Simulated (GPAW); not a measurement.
# N/Mo(110): dipole along the normal against field, fitted and tested on a withheld row

System: N/Mo(110), 4 Mo and 1 N in the cell. Cell as run: a = 2.728, b = 2.728, c = 26.289 Å, angles 90.0, 90.0, 70.5°, 5 atoms. From the study “Screening of a field by N/Mo(110)”.

Method: GPAW, PAW setups; slab in vacuum, relaxation; induced dipole against applied field (GPAW 26.7.0). Settings shared by all rows: cutoff 500 eV. The in-plane lattice was kept as typed, which isn't the functional's own and leaves some strain; spin-orbit coupling and temperature are left out.

Results; the value marked ? is withheld:

| field (V/Å) | dipole along the normal (e·Å) |
| --- | --- |
| -0.2 | -0.1433 |
| -0.1 | ? |
| -0.05 | -0.0818 |
| 0 | -0.0612 |
| 0.05 | -0.0408 |
| 0.1 | -0.0202 |
| 0.2 | 0.0210 |
| 0.3 | 0.0623 |

Q: What dipole along the normal should the row at field = -0.1 V/Å hold? Fit a suitable law to the other rows.

**Law.** In a weak field the induced dipole is proportional to the field, so the points should lie on a straight line whose intercept is the permanent dipole. In symbols, p = c0 + c1 F, with dipole along the normal in e·Å.

**Fit.** Least squares on 7 rows: the means are 0.0571429 for F and -0.0377143 for the value; the sums about the means are Sxx = 0.162143 and Sxy = 0.0666657. So c1 = Sxy/Sxx = 0.411154 and c0 = -0.0377143 − c1 × 0.0571429 = -0.061209.

| field (V/Å) | computed | fit | computed − fit |
| --- | --- | --- | --- |
| -0.2 | -0.1433 | -0.14344 | 0.00014 |
| -0.05 | -0.0818 | -0.08177 | -0.00003 |
| 0 | -0.0612 | -0.06121 | 0.00001 |
| 0.05 | -0.0408 | -0.04065 | -0.00015 |
| 0.1 | -0.0202 | -0.02009 | -0.00011 |
| 0.2 | 0.0210 | 0.02102 | -0.00002 |
| 0.3 | 0.0623 | 0.06214 | 0.00016 |

The slope, 0.411 e Å²/V, is the response of the cell; times 14.40 eV Å it is a polarisability volume α of 5.92 Å³. Over the cell's area of 7.016 Å², 4πα/A = 10.6 Å, which in a slab model is d (1 − 1/ε).

**Prediction.** At field = -0.1 V/Å the law predicts -0.10232 e·Å. The computed value is -0.1024 e·Å, 0.00008 below the prediction (0.1 % of it). The row lies between fitted rows, so this is an interpolation. The miss is smaller than the rms residual of the fit, 0.00011.

Wall times in the study that this comes from, which may hold more runs than are used here (GPAW, whole script, PBE, Mo4N, 5 atoms, k-mesh 12×12, cutoff 500 eV): 8 runs, 4.7 to 10 min each, on 1 thread of Arm Neoverse V2, shared host.

[Hosts, paths, dates, database ids (printed as entryN), source tags and the programs' standing remarks are cut or masked in the printed files.]
